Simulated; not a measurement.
# O on Cu(100): change of the work function

Wanted: Δφ(θ) for O/Cu(100), starting from the hollow site.

Method: plane-wave DFT, PBE, built-in PAW.

Report form: the programs' logs are mostly left out.

### 1. Starting point

The cell holds 4 atoms: 4 Cu. Cell: a = 2.553 Å, b = 2.553 Å, c = 23.415 Å, α = 90.0°, β = 90.0°, γ = 90.0°. Vacuum lies along c.

### 2. The clean slab

The bare slab comes first, as the zero from which every change is counted. The two lowest layers are held at bulk places and the upper ones relax. The dipole correction removes the false field that a one-sided slab makes across the periodic vacuum, so each face gets a flat vacuum level of its own.

The input, input.yaml:

```yaml
crystal:
  lattice:
    - [2.5526554801, 0.0, 0.0]
    - [0.0, 2.5526554801, 0.0]
    - [0.0, 0.0, 23.415]
  atoms:
    - { symbol: Cu, position: [0.5, 0.5, 0.3843689942] }
    - { symbol: Cu, position: [0.0, 0.0, 0.4614563314] }
    - { symbol: Cu, position: [0.5, 0.5, 0.5385436686] }
    - { symbol: Cu, position: [0.0, 0.0, 0.6156310058] }
kpoints:
  mp_grid: { grid: [12, 12, 1] }
hamiltonian:
  xc: pbe
scf:
  occupations: { method: fermi_dirac, width: 0.1 }
  convergence: { dr2_threshold: 1.0e-08 }
efield:
  axis: 3
  dipole_correction: true
  ramp_position: 0.97
  ramp_width: 0.06
relax:
  f_tol: 0.02
  max_steps: 60
  constraints: [{ sites: [0, 1] }]
output:
  write_potential: true
  write_density: true
  volumetric_format: npy
```

Command:

```sh
$ dft run input.yaml --threads 4 --pin off --max-ram 6144MiB --backend cpu --events-out ev --progress --plain --runs-dir out
```

Elapsed: 16 s, on 4 threads of Arm Neoverse V2, shared host; peak memory 0.48 GiB; 61 s of CPU time.

Step by step:

| step | energy less that of the first step (eV) | largest force component (eV/Å) |
| --- | --- | --- |
| 1 | 0.0000 | 0.2181 |
| 2 | -0.0019 | 0.1395 |
| 3 | -0.0033 | 0.0021 |

Forces are held to the 8 operations that the run works with; a distortion that breaks them can't arise in this run.

The atoms that moved most (Å):

| atom | dx | dy | dz | length |
| --- | --- | --- | --- | --- |
| Cu3 | 0.000 | 0.000 | 0.031 | 0.031 |

The relaxed structure:

```xyz
4
Lattice="2.5527 0.0000 0.0000 0.0000 2.5527 0.0000 0.0000 0.0000 23.4150" Properties=species:S:1:pos:R:3
Cu    1.2763    1.2763    9.0000
Cu    0.0000    0.0000   10.8050
Cu    1.2763    1.2763   12.6413
Cu    0.0000    0.0000   14.4180
```

Numbers from this step:

```
energy at zero smearing   : -26499.4726 eV
work function, upper face : 4.571 eV
dipole along the normal   : 4.05e-4 e·Å
```

Running mean over 1.805 Å of the planar mean; the ramp of the sawtooth is left out. Table of electron's electrostatic potential energy less the Fermi level by z:

z (Å), electron's electrostatic potential energy less the Fermi level (eV) and a bar from the least value:
```
      3.0       4.58 ##############################
      3.5       4.58 ##############################
      4.0       4.58 ##############################
      4.5       4.58 ##############################
      5.0       4.58 ##############################
      5.5       4.57 ##############################
      6.0       4.54 ##############################
      6.5       4.45 ##############################
      7.0       4.10 #############################
      7.5       2.70 ##########################
      8.0      -1.44 #################
      8.5      -6.20 ######
      9.0      -8.30 ##
      9.5      -8.63 #
     10.0      -8.72 #
     10.5      -8.78 
     11.0      -8.72 #
     11.5      -8.54 #
     12.0      -8.55 #
     12.5      -8.77 
     13.0      -8.94 
     13.5      -9.00 
     14.0      -8.80 
     14.5      -8.20 ##
     15.0      -5.53 ########
     15.5      -0.62 ###################
     16.0       3.08 ###########################
     16.5       4.18 #############################
     17.0       4.46 ##############################
     17.5       4.54 ##############################
     18.0       4.56 ##############################
     18.5       4.57 ##############################
     19.0       4.57 ##############################
     19.5       4.57 ##############################
     20.0       4.57 ##############################
```

The relaxation took 3 steps and lowered the energy by 0.0033 eV; the largest force on the free atoms ends at 0.0021 eV/Å.

The work function of the upper face is 4.57 eV.

### 3. Adsorbate added, k-mesh 6×6×1, coverage 0.25 ML

System of this step: Cu16O (O/Cu(100)). The cell holds 17 atoms: 16 Cu and 1 O. Cell: a = 5.105 Å, b = 5.105 Å, c = 24.367 Å, α = 90.0°, β = 90.0°, γ = 90.0°. Vacuum lies along c.

The clean slab as it ended is repeated in the plane and the adsorbate is set on one face; the cell's size fixes the coverage, and the k-mesh shrinks with it to keep the sampling density about even. Adsorbate and upper layers relax, since the dipole depends on the height.

The input, input.yaml:

```yaml
crystal:
  lattice:
    - [5.1053109602, 0.0, 0.0]
    - [0.0, 5.1053109602, 0.0]
    - [0.0, 0.0, 24.3672467739]
  atoms:
    - { symbol: Cu, position: [0.25, 0.25, 0.3693482519] }
    - { symbol: Cu, position: [0.0, 0.0, 0.4434230958] }
    - { symbol: Cu, position: [0.25, 0.25, 0.5187836795] }
    - { symbol: Cu, position: [0.0, 0.0, 0.5916946475] }
    - { symbol: Cu, position: [0.25, 0.75, 0.3693482519] }
    - { symbol: Cu, position: [0.0, 0.5, 0.4434230958] }
    - { symbol: Cu, position: [0.25, 0.75, 0.5187836795] }
    - { symbol: Cu, position: [0.0, 0.5, 0.5916946475] }
    - { symbol: Cu, position: [0.75, 0.25, 0.3693482519] }
    - { symbol: Cu, position: [0.5, 0.0, 0.4434230958] }
    - { symbol: Cu, position: [0.75, 0.25, 0.5187836795] }
    - { symbol: Cu, position: [0.5, 0.0, 0.5916946475] }
    - { symbol: Cu, position: [0.75, 0.75, 0.3693482519] }
    - { symbol: Cu, position: [0.5, 0.5, 0.4434230958] }
    - { symbol: Cu, position: [0.75, 0.75, 0.5187836795] }
    - { symbol: Cu, position: [0.5, 0.5, 0.5916946475] }
    - { symbol: O, position: [0.25, 0.25, 0.6306517481] }
kpoints:
  mp_grid: { grid: [6, 6, 1] }
hamiltonian:
  xc: pbe
scf:
  occupations: { method: fermi_dirac, width: 0.1 }
  convergence: { dr2_threshold: 1.0e-08 }
efield:
  axis: 3
  dipole_correction: true
  ramp_position: 0.97
  ramp_width: 0.06
relax:
  f_tol: 0.02
  max_steps: 60
  constraints: [{ sites: [0, 1, 4, 5, 8, 9, 12, 13] }]
output:
  dos: { projected: true, e_range: [-8, 4] }
  write_potential: true
  write_density: true
  volumetric_format: npy
  elf: true
```

The job ended after 2.9 min (4 threads; peak memory 3 GiB; 11 min of CPU time).

This run has no spin polarisation, although Cu can carry a moment.

Step by step:

| step | energy less that of the first step (eV) | largest force component (eV/Å) |
| --- | --- | --- |
| 1 | 0.0000 | 0.7596 |
| 2 | -0.0530 | 0.5192 |
| 3 | -0.1075 | 0.0410 |
| 4 | -0.1075 | 0.0399 |
| 5 | -0.1085 | 0.0013 |

Relaxation step 4 was tried and not accepted.

Forces are held to the 8 operations that the run works with; a distortion that breaks them can't arise in this run.

The atoms that moved most (Å):

| atom | dx | dy | dz | length |
| --- | --- | --- | --- | --- |
| O17 | 0.000 | 0.000 | -0.093 | 0.093 |
| Cu3 | 0.000 | 0.000 | -0.088 | 0.088 |
| Cu15 | 0.000 | 0.000 | 0.080 | 0.080 |
| Cu4 | -0.009 | -0.009 | 0.048 | 0.050 |
| Cu12 | 0.009 | -0.009 | 0.048 | 0.050 |
| Cu8 | -0.009 | 0.009 | 0.048 | 0.050 |
| Cu16 | 0.009 | 0.009 | 0.048 | 0.050 |
| Cu11 | 0.000 | 0.000 | -0.009 | 0.009 |

The relaxed structure:

```xyz
17
Lattice="5.1053 0.0000 0.0000 0.0000 5.1053 0.0000 0.0000 0.0000 24.3672" Properties=species:S:1:pos:R:3
Cu    1.2763    1.2763    9.0000
Cu    0.0000    0.0000   10.8050
Cu    1.2763    1.2763   12.5533
Cu   -0.0094   -0.0094   14.4658
Cu    1.2763    3.8290    9.0000
Cu    0.0000    2.5527   10.8050
Cu    1.2763    3.8290   12.6322
Cu   -0.0094    2.5620   14.4658
Cu    3.8290    1.2763    9.0000
Cu    2.5527    0.0000   10.8050
Cu    3.8290    1.2763   12.6322
Cu    2.5620   -0.0094   14.4658
Cu    3.8290    3.8290    9.0000
Cu    2.5527    2.5527   10.8050
Cu    3.8290    3.8290   12.7216
Cu    2.5620    2.5620   14.4658
O     1.2763    1.2763   15.2746
```

Numbers from this step:

```yaml
energy_at_zero_smearing: -106564.7778 eV
work_function_upper_face: 4.963 eV
work_function_lower_face: 4.467 eV
dipole_along_the_normal: -0.07138 e·Å
step_between_the_vacuum_levels: 0.4956 eV
```

Running mean over 1.805 Å of the planar mean; the ramp of the sawtooth is left out. Electron's electrostatic potential energy less the Fermi level against z:

| z (Å) | electron's electrostatic potential energy less the Fermi level (eV) |
| --- | --- |
| 3 | 4.47 |
| 4 | 4.47 |
| 5 | 4.46 |
| 6 | 4.43 |
| 7 | 4.00 |
| 8 | -1.50 |
| 9 | -8.33 |
| 10 | -8.75 |
| 11 | -8.78 |
| 12 | -8.58 |
| 13 | -8.64 |
| 14 | -8.82 |
| 15 | -7.23 |
| 16 | 2.23 |
| 17 | 4.82 |
| 18 | 4.96 |
| 19 | 4.96 |
| 20 | 4.96 |
| 21 | 4.96 |

The density of states has structure finer than the step of the table below, so its rows give means over 0.5 eV, whole bins alone (the curve runs from -8 to 1.98 eV). Peaks (eV: height): -2.83: 80.6, -2.77: 97.7, -2.38: 102, -2.26: 79.6, -1.86: 80.5, -1.80: 98.9, -1.74: 94.7.

Density of states against energy, zero at the Fermi level; means over each step:

| energy (eV) | density of states (states/eV a cell) |
| --- | --- |
| -7.5 | 1.23 |
| -7.0 | 2.57 |
| -6.5 | 3.34 |
| -6.0 | 6.64 |
| -5.5 | 5.12 |
| -5.0 | 9.37 |
| -4.5 | 15.5 |
| -4.0 | 33.5 |
| -3.5 | 35.8 |
| -3.0 | 50.9 |
| -2.5 | 53.7 |
| -2.0 | 68.3 |
| -1.5 | 49.2 |
| -1.0 | 11.2 |
| -0.5 | 5.32 |
| 0.0 | 6.57 |
| 0.5 | 5.40 |
| 1.0 | 3.89 |
| 1.5 | 5.09 |

Projected DOS per atom over height of the atomic layer and energy from the Fermi level. Layers: Cu4 Cu4 Cu4 Cu4 O from below.

Ten even steps from '0' (0.03 states/eV) to '9' (5.82 states/eV), each cell a mean:
```
00000
00000
00000
00000
00000
00000
00011
53331
95680
85570
55550
34440
23420
14310
02101
00002
00003
00003
00000
00000
00000
00000
```
Columns: height of the atomic layer (Å) from 9 to 15.3 (not evenly spaced); rows upwards: energy from the Fermi level (eV) from -7.96 to 1.95.

ELF in the ca plane at fractional y = 0.250, with atoms of Cu and O within 0.2 Å of it. It is the smooth field of the valence electrons, not physical close to the nuclei.

Ten even steps from '0' (0.00) to '9' (0.85), each cell a mean:
```
01122222232223222222221110000000000000000000
01111222222222223222222110000000000000000000
01112574222222257422222110000000000000000000
01112695222222269522222110000000000000000000
01112343222222234322222110000000000000000000
01122222222222222222222110000000000000000000
01222222332223322232211111000000000000000000
01122222232223222222123554210000000000000000
01111222222222222211248998520000000000000000
01112574222222267311268799741000000000000000
01112695222222379411278589841000000000000000
01112343222222244211258899631000000000000000
01111222222232222122125776310000000000000000
01122222332223322222212222100000000000000000
```
Columns run along c (16.0 Å, from fractional 0.28 to 0.94 of the cell), rows up along a (5.1 Å). Atoms in or near the plane, at fractional coordinates: Cu at (0.37, 0.25), Cu at (0.52, 0.25), Cu at (0.37, 0.75), Cu at (0.52, 0.75), O at (0.63, 0.25).

Valence density in the ca plane at fractional y = 0.250, with atoms of Cu and O within 0.2 Å of it. It is the smooth field of the valence electrons, not physical close to the nuclei.

Values in e/Å³, 8 rows by 16 columns, each cell a mean:
```
 0  0  1  0  0  1  1  0  0  0  0  0  0  0  0  0
 0  2 20  0  0 13 10  0  0  0  0  0  0  0  0  0
 0  2 12  0  0  8  6  0  0  0  0  0  0  0  0  0
 0  0  0  0  0  0  0  0  0  0  0  0  0  0  0  0
 0  0  1  0  0  1  1  0  1  0  0  0  0  0  0  0
 0  2 20  0  0 16  7  0  4  1  0  0  0  0  0  0
 0  2 12  0  0  9  4  0  3  0  0  0  0  0  0  0
 0  0  0  0  0  0  0  0  0  0  0  0  0  0  0  0
```
Columns run along c (16.0 Å, from fractional 0.28 to 0.94 of the cell), rows up along a (5.1 Å). Atoms in or near the plane, at fractional coordinates: Cu at (0.37, 0.25), Cu at (0.52, 0.25), Cu at (0.37, 0.75), Cu at (0.52, 0.75), O at (0.63, 0.25).

Electrostatic potential energy in the ca plane at fractional y = 0.250, with atoms of Cu and O within 0.2 Å of it. With pseudopotentials it is smooth inside the atoms' cores, unlike the true potential.

Values in eV, 8 rows by 16 columns, each cell a mean:
```
  6   0 -11   2   2  -7  -5   2   4   6   7   7   7   7   7   7
  6 -17 -45  -1   3 -35 -30   4   5   6   7   7   7   7   7   7
  6 -12 -38   0   3 -29 -24   3   5   6   7   7   7   7   7   7
  6   2  -3   2   2  -1   0   2   4   6   7   7   7   7   7   7
  6   0 -11   2   2  -9  -4   2  -1   6   7   7   7   7   7   7
  5 -17 -45  -1   3 -39 -27   2 -37   0   7   7   7   7   7   7
  6 -12 -38   0   3 -32 -21   2 -26   2   7   7   7   7   7   7
  6   2  -3   2   2  -2   0   2   3   7   7   7   7   7   7   7
```
Columns run along c (16.0 Å, from fractional 0.28 to 0.94 of the cell; values clipped at the 3rd and 97th percentile), rows up along a (5.1 Å). Atoms in or near the plane, at fractional coordinates: Cu at (0.37, 0.25), Cu at (0.52, 0.25), Cu at (0.37, 0.75), Cu at (0.52, 0.75), O at (0.63, 0.25).

The relaxation took 5 steps and lowered the energy by 0.11 eV; the largest force on the free atoms ends at 0.0013 eV/Å.

By hand: a sheet of dipoles makes a step −p/(ε₀A) in the electron's potential. With e/ε₀ = 180.95 V·Å, p = -0.07138 e·Å and A = 26.06 Å², that is −180.95 × (-0.07138) / 26.06 = +0.496 eV, and the two vacuum levels of the run differ by +0.496 eV.

The covered face has 4.96 eV, +0.39 eV against the clean one; the bare back face has moved by -0.11 eV, a measure of how thin the slab is.

### 4. The covered slab, k-mesh 12×12×1, coverage 1 ML

System of this step: Cu4O (O/Cu(100)). The cell holds 5 atoms: 4 Cu and 1 O. Its edges and angles: a = 2.553 Å, b = 2.553 Å, c = 24.367 Å, α = 90.0°, β = 90.0°, γ = 90.0°. Vacuum lies along c.

Another coverage, to see how the dipoles act on each other as their distance changes.

input.yaml, the sections that differ from step 3:

```yaml
crystal:
  lattice:
    - [2.5526554801, 0.0, 0.0]
    - [0.0, 2.5526554801, 0.0]
    - [0.0, 0.0, 24.3672467739]
  atoms:
    - { symbol: Cu, position: [0.5, 0.5, 0.3693482519] }
    - { symbol: Cu, position: [0.0, 0.0, 0.4434230958] }
    - { symbol: Cu, position: [0.5, 0.5, 0.5187836795] }
    - { symbol: Cu, position: [0.0, 0.0, 0.5916946475] }
    - { symbol: O, position: [0.5, 0.5, 0.6306517481] }
kpoints:
  mp_grid: { grid: [12, 12, 1] }
relax:
  f_tol: 0.02
  max_steps: 60
  constraints: [{ sites: [0, 1] }]
output:
  write_potential: true
  write_density: true
  volumetric_format: npy
# hamiltonian, scf, efield: as in step 3
```

It took 35 s on 4 threads; peak memory 0.53 GiB.

Relaxation path:

| step | energy less that of the first step (eV) | largest force component (eV/Å) |
| --- | --- | --- |
| 1 | 0.0000 | 1.7277 |
| 2 | -0.0862 | 1.4766 |
| 3 | -0.3183 | 0.3690 |
| 4 | -0.3315 | 0.2219 |
| 5 | -0.3377 | 0.0171 |

The run keeps the 8 symmetry operations that it works with, so distortions that break them were not tested.

The atoms that moved most (Å):

| atom | dx | dy | dz | length |
| --- | --- | --- | --- | --- |
| Cu4 | 0.000 | 0.000 | 0.314 | 0.314 |
| O5 | 0.000 | 0.000 | -0.098 | 0.098 |
| Cu3 | 0.000 | 0.000 | -0.039 | 0.039 |

The relaxed structure:

```cif
data_structure
_symmetry_space_group_name_H-M 'P 1'
_symmetry_Int_Tables_number 1
_cell_length_a 2.5527
_cell_length_b 2.5527
_cell_length_c 24.3672
_cell_angle_alpha 90.000
_cell_angle_beta 90.000
_cell_angle_gamma 90.000
_cell_volume 158.78
loop_
_atom_site_label
_atom_site_type_symbol
_atom_site_fract_x
_atom_site_fract_y
_atom_site_fract_z
_atom_site_occupancy
Cu1 Cu 0.50000 0.50000 0.36935 1
Cu2 Cu 0.00000 0.00000 0.44342 1
Cu3 Cu 0.50000 0.50000 0.51718 1
Cu4 Cu 0.00000 0.00000 0.60458 1
O5 O 0.50000 0.50000 0.62662 1
```

This step gave:

- energy at zero smearing: -27064.9670 eV
- work function, upper face: 5.755 eV
- work function, lower face: 4.469 eV
- dipole along the normal: -0.04631 e·Å
- step between the vacuum levels: 1.286 eV

Running mean over 1.805 Å of the planar mean; the ramp of the sawtooth is left out. Table of electron's electrostatic potential energy less the Fermi level by z:

| z (Å) | electron's electrostatic potential energy less the Fermi level (eV) |
| --- | --- |
| 3.0 | 4.47 |
| 3.5 | 4.47 |
| 4.0 | 4.47 |
| 4.5 | 4.47 |
| 5.0 | 4.47 |
| 5.5 | 4.46 |
| 6.0 | 4.43 |
| 6.5 | 4.34 |
| 7.0 | 4.00 |
| 7.5 | 2.60 |
| 8.0 | -1.50 |
| 8.5 | -6.24 |
| 9.0 | -8.33 |
| 9.5 | -8.67 |
| 10.0 | -8.76 |
| 10.5 | -8.84 |
| 11.0 | -8.86 |
| 11.5 | -8.85 |
| 12.0 | -8.80 |
| 12.5 | -8.66 |
| 13.0 | -7.74 |
| 13.5 | -6.22 |
| 14.0 | -7.56 |
| 14.5 | -11.8 |
| 15.0 | -12.7 |
| 15.5 | -8.53 |
| 16.0 | -1.60 |
| 16.5 | 3.86 |
| 17.0 | 5.47 |
| 17.5 | 5.71 |
| 18.0 | 5.75 |
| 18.5 | 5.75 |
| 19.0 | 5.75 |
| 19.5 | 5.75 |
| 20.0 | 5.75 |
| 20.5 | 5.75 |
| 21.0 | 5.75 |

The relaxation took 5 steps and lowered the energy by 0.34 eV; the largest force on the free atoms ends at 0.017 eV/Å.

The covered face has 5.75 eV, +1.18 eV against the clean one; the bare back face has moved by -0.11 eV, a measure of how thin the slab is.

### 5. Work function against coverage

This step: plane-wave DFT, PBE, built-in PAW; work function against coverage.

The runs are now put side by side.

Numbers from this step:

- work function of the clean face: 4.571 eV
- largest change of the work function: 1.184 eV

Table of work function of the covered face by coverage:

| coverage (adsorbates/nm²) | work function of the covered face (eV) |
| --- | --- |
| 0.00 | 4.57 |
| 3.84 | 4.96 |
| 15.35 | 5.75 |

The dipole per adsorbate comes from the change of the cell's dipole. Coverage, by row:

| coverage (1/nm²) | coverage (ML) | work function (eV) | change (eV) | dipole per adsorbate, positive end outwards (debye) | mean height of the added atoms over the highest substrate atom (Å) |
| --- | --- | --- | --- | --- | --- |
| 3.837 | 0.25 | 4.963 | 0.3923 | -0.351 | 0.8087 |
| 15.35 | 1 | 5.755 | 1.184 | -0.224 | 0.5369 |

### 6. Results

- work function of the clean face: 4.57 eV
- work function at 0.25 ML: 4.96 eV
- work function at 1 ML: 5.75 eV
- dipole per adsorbate at 0.25 ML, positive end outwards: -0.35 D

O raises the work function of Cu(100) at the lowest coverage, by 0.39 eV: the adsorbate layer has its negative end outwards. The slab has 4 layers, at the tabulated experimental lattice constant, one starting site was run, and quantum-size effects of a slab this thin can reach one or two tenths of an eV.

[Logs are printed without paths, hosts, clocks, repeated set-up lines and the standing remarks that a program may print on its own settings, such as how far it seeks lower states.]

[Hosts, paths, dates, database ids (printed as entryN), source tags and the programs' standing remarks are cut or masked in the printed files.]

[Maps of the electrostatic potential energy from the program leave out the sawtooth potential of an applied field or a dipole correction, so their vacuum need not be flat; planar profiles and work functions include it.]

[The density of states shown here was stored with 400 of the rows of the run's finer table, so its peaks can read low, often by over a quarter, or be missed, and its means over a window can be off by a tenth or more.]
